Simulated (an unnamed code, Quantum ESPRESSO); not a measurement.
**InAs (111), zinc blende: a film clamped to its substrate**

A thin film takes the in-plane lattice of its substrate and is free along the normal. How do the free axis and the stress follow the misfit? The strained cell has c along the film normal; unstrained it is a = 4.3050 Å, b = 4.3050 Å, c = 10.5450 Å, α = 90.00°, β = 90.00°, γ = 120.00°, with 6 atoms.

Calculated with the unnamed code, PBEsol, PAW files of the set soft_1, cutoff 600 eV, Fermi–Dirac smearing 0.02 eV, k-mesh 8×8×3, no spin polarisation, no spin-orbit coupling.

Relaxed positions at 0 %:

```
atom       x       y       z
  In  0.0000  0.0000  0.0000
  In  0.3333  0.6667  0.3334
  In  0.6667  0.3333  0.6667
  As  0.0000  0.0000  0.7500
  As  0.3333  0.6667  0.0833
  As  0.6667  0.3333  0.4166
```

| ε∥ (%) | a (Å) | c (Å) | ε⊥ (%) | σ (GPa, tension positive) |
| --- | --- | --- | --- | --- |
| −3 | 4.1758 | 10.7492 | 1.936 | −3.77 |
| −2 | 4.2189 | 10.6781 | 1.262 | −2.45 |
| −1 | 4.2619 | 10.6102 | 0.618 | −1.19 |
| 0 | 4.3050 | 10.5405 | −0.042 | −0.02 |
| 1 | 4.3480 | 10.4726 | −0.687 | 1.08 |
| 3 | 4.4341 | 10.3524 | −1.826 | 3.10 |

**Question.** Fit both responses and give the free strain and the stress at +2 %, a row left out above.

Least squares with y = y0 + y1 ε + y2 ε² (ε in %) gives ε⊥ = −0.044 + (−0.6298) ε + (0.0110) ε² and σ = −0.02 + (1.144) ε + (−0.035) ε² GPa. The linear terms put the ratio of free to applied strain at −0.630 and the biaxial modulus at 114 GPa.

At +2 % the free strain comes out as −1.259 %. The run itself gives −1.261 %, so the estimate misses by 0.002 %; the fitted rows themselves lie up to 0.024 % off the law.

The stress comes out as 2.13 GPa. The run itself gives 2.13 GPa, so the estimate misses by 0.00 GPa, a rounding's worth.

The negative ε² term means that the crystal stiffens in compression and softens in tension.

The same fit over all rows at other levels or in other programs gives the strain ratio = −0.631 with PBEsol (Quantum ESPRESSO, PseudoDojo) and −0.632 with PBEsol (Quantum ESPRESSO, GBRV).

Wall times in the study that this comes from, which may hold more runs than are used here (PBEsol, InAs), on shared hosts:

| program | run | atoms | k-mesh | cutoff | hardware | runs | wall time |
| --- | --- | --- | --- | --- | --- | --- | --- |
| unnamed code | cell relaxation | 2 | 8×8×8 | 600 eV | 8 threads of Arm Neoverse N1 | 1 | 5.2 s |
| unnamed code | cell relaxation | 6 | 8×8×3 | 600 eV | 8 threads of Arm Neoverse N1 | 4 | 17 to 28 s each |
| unnamed code | cell relaxation and bands | 6 | 8×8×3 | 600 eV | 8 threads of Arm Neoverse N1 | 3 | 40 to 74 s each |

[Logs are printed without paths, hosts, clocks, repeated set-up lines and the standing remarks that a program may print on its own settings, such as how far it seeks lower states.]

[This study's Quantum ESPRESSO runs used version 7.5.]
